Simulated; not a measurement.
# 1T-SrClI bilayer (AB) in a perpendicular field

What dipole does a perpendicular field induce in the 1T-SrClI bilayer (AB), and does the gap follow? A positive field points along +c.

Calculated with an electronic-structure code; plane-wave DFT, PBE-D3(BJ), built-in PAW, in the first sound run; inputs show where later runs differ.

## (1) The starting structure

The cell holds 6 atoms: 2 I, 2 Sr and 2 Cl. Cell: a = 4.265 Å, b = 4.265 Å, c = 52.015 Å, α = 90.0°, β = 90.0°, γ = 120.0°. Regions: layer 1: 1T-SrClI, 3 atoms (1 I, 1 Sr and 1 Cl); layer 2: 1T-SrClI, 3 atoms (1 I, 1 Sr and 1 Cl). Vacuum lies along c.

## (2) Relaxation

The starting cell is a guess, so the in-plane lattice and the atoms are relaxed first, with the slab cut off from its images along the normal.

Contents of input.yaml:

```yaml
crystal:
  lattice:
    - [4.265215, 0.0, 0.0]
    - [-2.1326075, 3.6937845426, 0.0]
    - [0.0, 0.0, 52.0149562047]
  atoms:
    - { symbol: I, position: [0.6666666667, 0.3333333333, 0.3989237234] }
    - { symbol: Sr, position: [0.0, 0.0, 0.4400670235] }
    - { symbol: Cl, position: [0.3333333333, 0.6666666667, 0.4692396165] }
    - { symbol: I, position: [0.0, 0.0, 0.5307603835] }
    - { symbol: Sr, position: [0.3333333333, 0.6666666667, 0.5719036837] }
    - { symbol: Cl, position: [0.6666666667, 0.3333333333, 0.6010762766] }
  periodic: [true, true, false]
kpoints:
  mp_grid: { grid: [12, 12, 1] }
hamiltonian:
  xc: pbe
  dispersion: d3bj
scf:
  occupations: { method: fermi_dirac, width: 0.05 }
  convergence: { dr2_threshold: 1.0e-09 }
relax:
  f_tol: 0.004
  max_steps: 90
  cell: {}
output:
  write_potential: true
  write_density: true
  volumetric_format: npy
```

On the command line:

```sh
dft run input.yaml --threads 4 --pin off --max-ram 6144MiB --backend cpu --events-out ev --progress --plain --runs-dir out
```

Numbers of over 12 decimals in the logs are rounded to 6 here.

Log:

```text
Warning: relax.cell: scf.convergence.dr2_threshold = 1e-9 eV is looser than the 1.42564062392e-10 eV advised for a relaxation that steers and ends on the stress (1e-10 eV for each atom of the cell: 6, times the square of relax.cell.stress_2d_tol = 0.05 N/m over 20.5 Å (the atoms' height at the walk's start and 5 Å past either face), 2.437e-2 GPa, over a crystal's default 0.05). What an SCF threshold leaves in a stress goes as its square root, and in the free energy as the threshold itself, and one threshold admits the most on a small cell: [figures from the program's tests cut] Set scf.convergence.dr2_threshold to 1.42564062392e-10 eV or tighter. [rest of the remark cut]
Engine: dft, aarch64-unknown-linux-gnu
Pseudopotentials: kind: paw
Pseudopotential: I, paw, valence charge 17, recommended cutoff 420 eV (normal), I.paw
Pseudopotential: Sr, paw, valence charge 10, recommended cutoff 420 eV (normal), Sr.paw
Pseudopotential: Cl, paw, valence charge 7, recommended cutoff 420 eV (normal), Cl.paw
Functional definition: PBE
  parameter kappa = 0.804
  parameter beta = 0.066725
  exchange = pbe_x(kappa = kappa, mu = beta*pi^2/3)
  correlation = pbe_c(beta = beta)
Crystal: 6 atoms, lattice volume = 819.484 Å³
Basis set: ecut = 420 eV, 15935 PW (Γ), exchange–correlation on 60×60×720 points (8 copies of the dense FFT grid, shifted against one another)
Bands: 41, of which v1, the nominal top of the filled ones, is band 34 counted from 1 (33 counted from 0)
Symmetry: 6 space group operations
Space group: P3m1 (ITA 156), of the structure as read, at distance tolerance 9.4e-5 Å
k-points: 19 of 144 (time reversal used)
Non-local potential: I, projectors of the file, l = 0: 2, l = 1: 2, l = 2: 2, l = 3: 2
Non-local potential: Sr, projectors of the file, l = 0: 3, l = 1: 2, l = 2: 2
Non-local potential: Cl, projectors of the file, l = 0: 2, l = 1: 2, l = 2: 2
PAW form: soft (Blöchl's): semilocal exchange-correlation on the pseudo side does not see the compensation charge
PAW one-centre angular grid: I, 590 points (default); XC on 64 Gauss nodes
PAW one-centre angular grid: Sr, 110 points (default); XC on 64 Gauss nodes
PAW one-centre angular grid: Cl, 110 points (default); XC on 64 Gauss nodes
Initial density: superposition of atomic densities (neutral atoms: chi_scale 0, normalization atom), corrected by the library's trained network
Initial wavefunctions: pseudopotential atomic-orbital guess
Functional: x = pbe(κ = 0.804, μ = 0.219515), c = pbe(β = 0.066725)
SCF iter   1: F=—  HF=-24286.590975 eV  |F-HF|=—  |Δ(HF+E_count)|=         —  Δρ=4.62e-4  dr2=2.43e-2  ethr=1.77e-3  ⟨swp⟩=25.0  Hψ=7280  notcnv=0  defer=1
preconditioner: auto → Resta (q_TF=auto, 1.802 Å⁻¹)  ε∞=1.4  [insulator: Δε(μ)=3.439 eV  Ē_g=12.857 eV  σ=0.050 eV  W_gap=1.00  n_scr=82 (ndim 8)  ℏωp=8.6 eV  f_vac=0.730  D(μ)=0.00/eV (n_scr^D=0)  ε∞_Penn≈1.4  vacuum switching on, ρ_ref=1.2e-2 e/Å³]
SCF iter   2: F=—  HF=-24286.594153 eV  |F-HF|=—  |Δ(HF+E_count)|=   3.18e-3  Δρ=5.88e-4  dr2=1.32e-2  ethr=3.57e-5  ⟨swp⟩=5.2  Hψ=2278  notcnv=0  defer=34
SCF iter   3: F=—  HF=-24286.591857 eV  |F-HF|=—  |Δ(HF+E_count)|=   2.30e-3  Δρ=2.14e-4  dr2=6.84e-4  ethr=1.95e-5  ⟨swp⟩=2.9  Hψ=1001  notcnv=0  defer=34
SCF iter   4: F=—  HF=-24286.592173 eV  |F-HF|=—  |Δ(HF+E_count)|=   3.16e-4  Δρ=1.01e-4  dr2=1.61e-4  ethr=1.01e-6  ⟨swp⟩=3.3  Hψ=1793  notcnv=0  defer=36
SCF iter   5: F=—  HF=-24286.592156 eV  |F-HF|=—  |Δ(HF+E_count)|=   1.72e-5  Δρ=4.63e-5  dr2=1.62e-5  ethr=2.37e-7  ⟨swp⟩=2.2  Hψ=1112  notcnv=0  defer=36
SCF iter   6: F=—  HF=-24286.592163 eV  |F-HF|=—  |Δ(HF+E_count)|=   7.11e-6  Δρ=2.20e-5  dr2=1.24e-5  ethr=2.38e-8  ⟨swp⟩=3.1  Hψ=1655  notcnv=0  defer=36
SCF iter   7: F=—  HF=-24286.592161 eV  |F-HF|=—  |Δ(HF+E_count)|=   1.48e-6  Δρ=1.01e-5  dr2=1.86e-6  ethr=1.83e-8  ⟨swp⟩=2.6  Hψ=1172  notcnv=0  defer=36
SCF iter   8: F=—  HF=-24286.591781 eV  |F-HF|=—  |Δ(HF+E_count)|=   3.81e-4  Δρ=3.45e-6  dr2=1.27e-7  ethr=2.74e-9  ⟨swp⟩=2.8  Hψ=1471  notcnv=0  defer=36
SCF iter   9: F=—  HF=-24286.591781 eV  |F-HF|=—  |Δ(HF+E_count)|=   5.24e-8  Δρ=8.38e-7  dr2=1.23e-8  ethr=1.87e-10  ⟨swp⟩=3.1  Hψ=1587  notcnv=0  defer=36
SCF iter  10: F=-24286.591781 eV  HF=-24286.591781 eV  |F-HF|=1.50e-9  |Δ(HF+E_count)|=   2.22e-9  Δρ=2.42e-7  dr2=6.14e-10  ethr=1.47e-12  ⟨swp⟩=10.5  Hψ=6709  notcnv=0
SCF 1 converged in 10 iterations: F = -24286.591781 eV  dr2 = 6.14e-10
  greatest PAW one-centre occupation: 0.999 electrons in one spin orbital (limit 2), on the I atom at site 3 (counted from 0), in its partial waves of l = 2
relax step   1: F+E_penalty+E_count = -24286.59178064 eV  Δ(F+E_penalty+E_count) = +0.000e0 eV  max|allowed force component| = 3.410e-1 eV/Å  Δτ_max = 0.0000 Å  P = +2.549 N/m  Ω = 819.484 Å³  fix = [c, alpha, beta]  reactions: c +0.000 N/m  (10 SCF iters, accepted)
Crystal: 6 atoms, lattice volume = 857.873 Å³
Basis set: ecut = 420 eV, 16883 PW (Γ), exchange–correlation on 60×60×720 points (8 copies of the dense FFT grid, shifted against one another)
Initial density: handed on by an earlier stage of this run
Initial wavefunctions: those handed on with the density
iter 1 solved again at ethr=1.05e-4 eV; its pass at ethr=3.10e-3 eV (dr2=7.14e-2 eV) is discarded
SCF iter   1: F=—  HF=-24286.771460 eV  |F-HF|=—  |Δ(HF+E_count)|=         —  Δρ=2.36e-3  dr2=7.14e-2  ethr=1.05e-4  ⟨swp⟩=3.9  Hψ=6383  notcnv=0
preconditioner: auto → Resta (q_TF=auto, 1.788 Å⁻¹)  ε∞=1.6  [insulator: Δε(μ)=3.366 eV  Ē_g=8.334 eV  σ=0.050 eV  W_gap=1.00  n_scr=94 (ndim 8)  ℏωp=6.7 eV  f_vac=0.739  D(μ)=0.00/eV (n_scr^D=0)  ε∞_Penn≈1.6  vacuum switching on, ρ_ref=5.0e-3 e/Å³]
SCF iter   2: F=—  HF=-24286.759684 eV  |F-HF|=—  |Δ(HF+E_count)|=   1.18e-2  Δρ=1.06e-3  dr2=1.03e-2  ethr=1.05e-4  ⟨swp⟩=4.6  Hψ=1435  notcnv=0  defer=1
SCF iter   3: F=—  HF=-24286.759298 eV  |F-HF|=—  |Δ(HF+E_count)|=   3.86e-4  Δρ=5.36e-4  dr2=2.92e-3  ethr=1.51e-5  ⟨swp⟩=3.5  Hψ=1455  notcnv=0  defer=1
SCF iter   4: F=—  HF=-24286.759512 eV  |F-HF|=—  |Δ(HF+E_count)|=   2.14e-4  Δρ=1.26e-4  dr2=3.08e-4  ethr=4.30e-6  ⟨swp⟩=2.6  Hψ=1281  notcnv=0  defer=1
SCF iter   5: F=—  HF=-24286.759501 eV  |F-HF|=—  |Δ(HF+E_count)|=   1.01e-5  Δρ=4.76e-5  dr2=1.62e-5  ethr=4.54e-7  ⟨swp⟩=3.0  Hψ=1352  notcnv=0  defer=1
SCF iter   6: F=—  HF=-24286.759509 eV  |F-HF|=—  |Δ(HF+E_count)|=   7.73e-6  Δρ=1.09e-5  dr2=1.00e-6  ethr=2.38e-8  ⟨swp⟩=2.8  Hψ=1292  notcnv=0  defer=1
SCF iter   7: F=—  HF=-24286.759131 eV  |F-HF|=—  |Δ(HF+E_count)|=   3.78e-4  Δρ=3.03e-6  dr2=2.74e-7  ethr=1.47e-9  ⟨swp⟩=2.9  Hψ=1526  notcnv=0  defer=1
[...]
relax step   5: F+E_penalty+E_count = -24286.85308088 eV  Δ(F+E_penalty+E_count) = +4.625e-3 eV  max|allowed force component| = 1.773e-1 eV/Å  Δτ_max = 0.0825 Å  P = -0.479 N/m  Ω = 948.268 Å³  energy of the carried Pulay correction = -1.401e-3 eV  fix = [c, alpha, beta]  (9 SCF iters, rejected (line search))
[...]
relax step   6: F+E_penalty+E_count = -24286.86043626 eV  Δ(F+E_penalty+E_count) = -2.731e-3 eV  max|allowed force component| = 1.246e-2 eV/Å  Δτ_max = 0.0413 Å  P = +0.055 N/m  Ω = 934.526 Å³  energy of the carried Pulay correction = -1.262e-3 eV  fix = [c, alpha, beta]  reactions: c +0.000 N/m  (9 SCF iters, accepted)
[...]
relax step   7: F+E_penalty+E_count = -24286.86051993 eV  Δ(F+E_penalty+E_count) = -8.367e-5 eV  max|allowed force component| = 5.287e-3 eV/Å  Δτ_max = 0.0109 Å  P = +0.002 N/m  Ω = 936.719 Å³  energy of the carried Pulay correction = -1.284e-3 eV  fix = [c, alpha, beta]  reactions: c +0.000 N/m  (7 SCF iters, accepted)
[...]
relax step   8: F+E_penalty+E_count = -24286.86052552 eV  Δ(F+E_penalty+E_count) = -5.589e-6 eV  max|allowed force component| = 6.719e-4 eV/Å  Δτ_max = 0.0043 Å  P = -0.001 N/m  Ω = 937.066 Å³  energy of the carried Pulay correction = -1.288e-3 eV  fix = [c, alpha, beta]  reactions: c -0.000 N/m  (6 SCF iters, accepted)
Basis set: ecut = 420 eV, 18383 PW (Γ), exchange–correlation on 64×64×720 points (8 copies of the dense FFT grid, shifted against one another)
Initial wavefunctions: pseudopotential atomic-orbital guess (no wavefunctions were taken with the density)
iter 1 solved again at ethr=1.07e-5 eV; its pass at ethr=3.10e-3 eV (dr2=7.27e-3 eV) is discarded
SCF iter   1: F=—  HF=-24286.806303 eV  |F-HF|=—  |Δ(HF+E_count)|=         —  Δρ=4.74e-4  dr2=7.97e-5  ethr=1.07e-5  ⟨swp⟩=4.1  Hψ=9363  notcnv=0
eigensolver tolerance schedule: the retry pair's looser diagonalisation over-reported the residual by 90.19 of it (diagonalisation noise at 0.45 of the residual, at the tolerance the schedule requests for it); recorded, not acted on — ethr = c·dr2/N_el stays at c = 1.0e-1
preconditioner: auto → Resta (q_TF=auto, 1.762 Å⁻¹)  ε∞=1.6  [insulator: Δε(μ)=3.476 eV  Ē_g=8.226 eV  σ=0.050 eV  W_gap=1.00  n_scr=106 (ndim 8)  ℏωp=6.4 eV  f_vac=0.752  D(μ)=0.00/eV (n_scr^D=0)  ε∞_Penn≈1.6  vacuum switching on, ρ_ref=4.9e-3 e/Å³]
SCF iter   2: F=—  HF=-24286.843585 eV  |F-HF|=—  |Δ(HF+E_count)|=   3.73e-2  Δρ=2.37e-4  dr2=2.51e-5  ethr=1.17e-7  ⟨swp⟩=4.2  Hψ=1997  notcnv=0  defer=1
SCF iter   3: F=—  HF=-24286.856865 eV  |F-HF|=—  |Δ(HF+E_count)|=   1.33e-2  Δρ=1.12e-4  dr2=5.58e-6  ethr=3.69e-8  ⟨swp⟩=3.8  Hψ=1428  notcnv=0  defer=1
SCF iter   4: F=—  HF=-24286.861333 eV  |F-HF|=—  |Δ(HF+E_count)|=   4.47e-3  Δρ=3.81e-5  dr2=1.36e-6  ethr=8.21e-9  ⟨swp⟩=3.5  Hψ=1588  notcnv=0  defer=2
SCF iter   5: F=—  HF=-24286.862065 eV  |F-HF|=—  |Δ(HF+E_count)|=   7.32e-4  Δρ=5.36e-6  dr2=1.32e-7  ethr=2.00e-9  ⟨swp⟩=3.3  Hψ=1316  notcnv=0  defer=3
SCF iter   6: F=—  HF=-24286.862090 eV  |F-HF|=—  |Δ(HF+E_count)|=   2.49e-5  Δρ=8.21e-7  dr2=7.24e-9  ethr=1.94e-10  ⟨swp⟩=3.1  Hψ=1354  notcnv=0  defer=5
SCF iter   7: F=-24286.862091 eV  HF=-24286.862090 eV  |F-HF|=3.17e-8  |Δ(HF+E_count)|=   6.06e-7  Δρ=2.30e-7  dr2=8.66e-10  ethr=1.47e-12  ⟨swp⟩=23.0  Hψ=8546  notcnv=0
SCF 9 converged in 7 iterations: F = -24286.862091 eV  dr2 = 8.66e-10
relax step   9: F+E_penalty+E_count = -24286.86209052 eV  Δ(F+E_penalty+E_count) = -1.565e-3 eV  max|allowed force component| = 6.852e-4 eV/Å  Δτ_max = 0.0000 Å  P = +0.011 N/m  Ω = 937.066 Å³  fix = [c, alpha, beta]  reactions: c +0.000 N/m  stress off target by 1.15e-2 N/m on what of the cell is left free  SCF on the basis re-selected at this cell (its energy is not comparable with the rows above)  (7 SCF iters)
basis re-selected at this cell: Δ(F+E_penalty+E_count) = -1.565e-3 eV, ΔP = +0.013 N/m vs the last step (what re-selecting the basis moved, of the pressure what is left beyond the Pulay correction that the steps carried, after the strain that the cell walked since its last selection, with what the two solves' SCF thresholds leave and, on support functions, any second-order correction that the steps lacked; it is no measure of the basis error at this ecutwfc). The dense FFT grid was sized anew with the basis: this SCF ran on 32×32×360 points, the steps before it on 30×30×360, so part of this shift can come from that change (see relax.cell in the input reference). [rest of the remark cut]
WARN: The output density's exchange-correlation potential varies sharply where the density is thin. Do not read a vacuum level from v_tot or v_xc, or from such a field of the output density. On a cell that repeats whose density bears no net charge and no dipole along the vacuum's axis use v_es (v_loc + v_h of the components); under efield.dipole_correction with no amplitude use v_es + v_field, which holds any externa [...]
SCF converged after 7 iterations
Free energy (F): -24286.862091 eV
Harris-Foulkes:  -24286.862090 eV  (|F-HF|=3.17e-8)
Internal energy: -24286.862091 eV  (E = F + TS)
E sigma→0 (E₀):  -24286.862091 eV
Fermi energy:    -4.393845 eV
--- Per-component energies (eV) ---
  E_band       = -1763.949255
  E_kinetic    = 1190.630537
  E_local      = -217538.567346  (includes V_loc(G=0)·N_el)
  E_nonlocal   = 280.316861
  E_hartree    = 108020.563765
  E_xc         = -818.295661
  E_vxc        = -826.843809  (∫ρ·V_xc dr)
  E_paw        = -16341.814071  (= ΣΔE_a)
  E_vpaw       = -910.610429  (= ΣTr[D̂ρ^β])
  E_aug_tail   = 0.000152  (compensation charges beyond the density's cutoff)
  E_ewald      = 100921.481988
  E_disp       = -1.178317  (pairwise vdW)
  E_smearing   = -0.000000  (= −TS)
  E_closure    = -0.000000  (closes the sum)
  Σ components = -24286.862091   (vs F -24286.862091, Δ=0.00e0)
--- Forces (eV/Å), atoms counted from 1 ---
  atom   1  I      0.00000000     0.00000000     0.00068335
  atom   2  Sr     0.00000000    -0.00000000    -0.00011703
  atom   3  Cl     0.00000000    -0.00000000    -0.00046826
  atom   4  I      0.00000000     0.00000000    -0.00038386
  atom   5  Sr     0.00000000    -0.00000000     0.00036086
  atom   6  Cl     0.00000000    -0.00000000    -0.00008630
  max |Σ_I F_I| component: 1.12e-5 eV/Å
--- 2D stress c σ (N/m, compression-positive) ---
        0.011495       0.000000       0.000000
        0.000000       0.011495      -0.000000
        0.000000      -0.000000       0.000000
  P = ½ c Tr σ = 0.0115 N/m
--- Band table (eV; the first three rows and the last of 19) ---
  k-point 0: bands = [... 30 lower, -7.1139, -6.7595, -6.1449, -6.1449, -2.6546 (-2.6546°), -1.7873 (-1.7873°), -1.7581 (-1.7581°), -1.7581 (-1.7581°), ... 3 higher]
  k-point 1: bands = [... 30 lower, -7.1405, -6.7504, -6.2601, -6.1730, -2.5326 (-2.5326°), -1.9243 (-1.9243°), -1.6766 (-1.6766°), -1.6080 (-1.6080°), ... 3 higher]
  k-point 2: bands = [... 30 lower, -7.2090, -6.7716, -6.5054, -6.2459, -2.3132 (-2.3132°), -2.0138 (-2.0138°), -1.4879 (-1.4879°), -1.4519 (-1.4519°), ... 3 higher]
  k-point 18: bands = [... 30 lower, -7.6614, -7.1155, -7.0185, -6.7418, -1.8317, -1.5078, -1.0842, -0.9117, ... 3 higher]
  ° read free of the cell's end (the report's vacuum.weakly_bound_levels)
--- Relaxed structure (8 steps of the walk, 7 accepted, 1 SCFs on fresh bases) ---
  F+E_penalty+E_count = -24286.86209052 eV   max|allowed force component| = 6.852e-4 eV/Å   (the final SCF, on the basis selected at the relaxed cell)
  cell:  # Å, volume = 937.0661 Å³
    - [4.560954, 0, 0]
    - [-2.280477, 3.949902, 0]
    - [0, 0, 52.0149562047]
  atoms:
    - { symbol: I, position: [0.666667, 0.333333, 0.409655] }
    - { symbol: Sr, position: [0, 0, 0.446631] }
    - { symbol: Cl, position: [0.333333, 0.666667, 0.471186] }
    - { symbol: I, position: [0, 0, 0.528676] }
    - { symbol: Sr, position: [0.333333, 0.666667, 0.565390] }
    - { symbol: Cl, position: [0.666667, 0.333333, 0.590433] }
```

Elapsed: 4.9 min, on 4 threads of Arm Neoverse N1, shared host; peak memory 1.7 GiB.

Step by step:

| step | energy less that of the first step (eV) | largest force component (eV/Å) | volume (Å³) |
| --- | --- | --- | --- |
| 1 | 0.0000 | 0.3410 | 819.48 |
| 2 | -0.1673 | 0.0437 | 857.87 |
| 3 | -0.2496 | 0.1140 | 905.53 |
| 4 | -0.2659 | 0.0801 | 932.88 |
| 5 | -0.2613 | 0.1773 | 948.27 |
| 6 | -0.2687 | 0.0125 | 934.53 |
| 7 | -0.2687 | 0.0053 | 936.72 |
| 8 | -0.2687 | 0.0007 | 937.07 |
| 9* | -0.2703 | 0.0007 | 937.07 |

Relaxation steps marked * repeat the geometry before them on a plane-wave basis chosen anew for their cell, so energy and pressure can jump there. Relaxation step 5 was tried and not accepted.

The run keeps the 6 symmetry operations that it works with, so distortions that break them were not tested.

| cell as run | before | after | change |
| --- | --- | --- | --- |
| a (Å) | 4.265 | 4.561 | +6.9 % |
| b (Å) | 4.265 | 4.561 | +6.9 % |

The atoms that moved most (Å, along periodic axes as changes of fractional coordinates times the final cell, across vacuum about the mean position):

| atom | dx | dy | dz | length |
| --- | --- | --- | --- | --- |
| I1 | 0.000 | 0.000 | 0.558 | 0.558 |
| Cl6 | 0.000 | 0.000 | -0.554 | 0.554 |
| Sr2 | 0.000 | 0.000 | 0.341 | 0.341 |
| Sr5 | 0.000 | 0.000 | -0.339 | 0.339 |
| I4 | 0.000 | 0.000 | -0.108 | 0.108 |
| Cl3 | 0.000 | 0.000 | 0.101 | 0.101 |

Final coordinates:

```xyz
6
Lattice="4.5610 0.0000 0.0000 -2.2805 3.9499 0.0000 0.0000 0.0000 52.0150" Properties=species:S:1:pos:R:3
I     2.2805    1.3166   21.3082
Sr    0.0000    0.0000   23.2315
Cl    0.0000    2.6333   24.5087
I     0.0000    0.0000   27.4991
Sr    0.0000    2.6333   29.4087
Cl    2.2805    1.3166   30.7113
```

This step gave:

- gap on the k-mesh: 3.490 eV

The lattice constant a goes from 4.265 to 4.561 Å.

[end of part 1 of 4]

[Logs are printed without paths, hosts, clocks, repeated set-up lines and the standing remarks that a program may print on its own settings, such as how far it seeks lower states.]

[Hosts, paths, dates, database ids (printed as entryN), source tags and the programs' standing remarks are cut or masked in the printed files.]

[Maps of the electrostatic potential energy from the program leave out the sawtooth potential of an applied field or a dipole correction, so their vacuum need not be flat; planar profiles and work functions include it.]
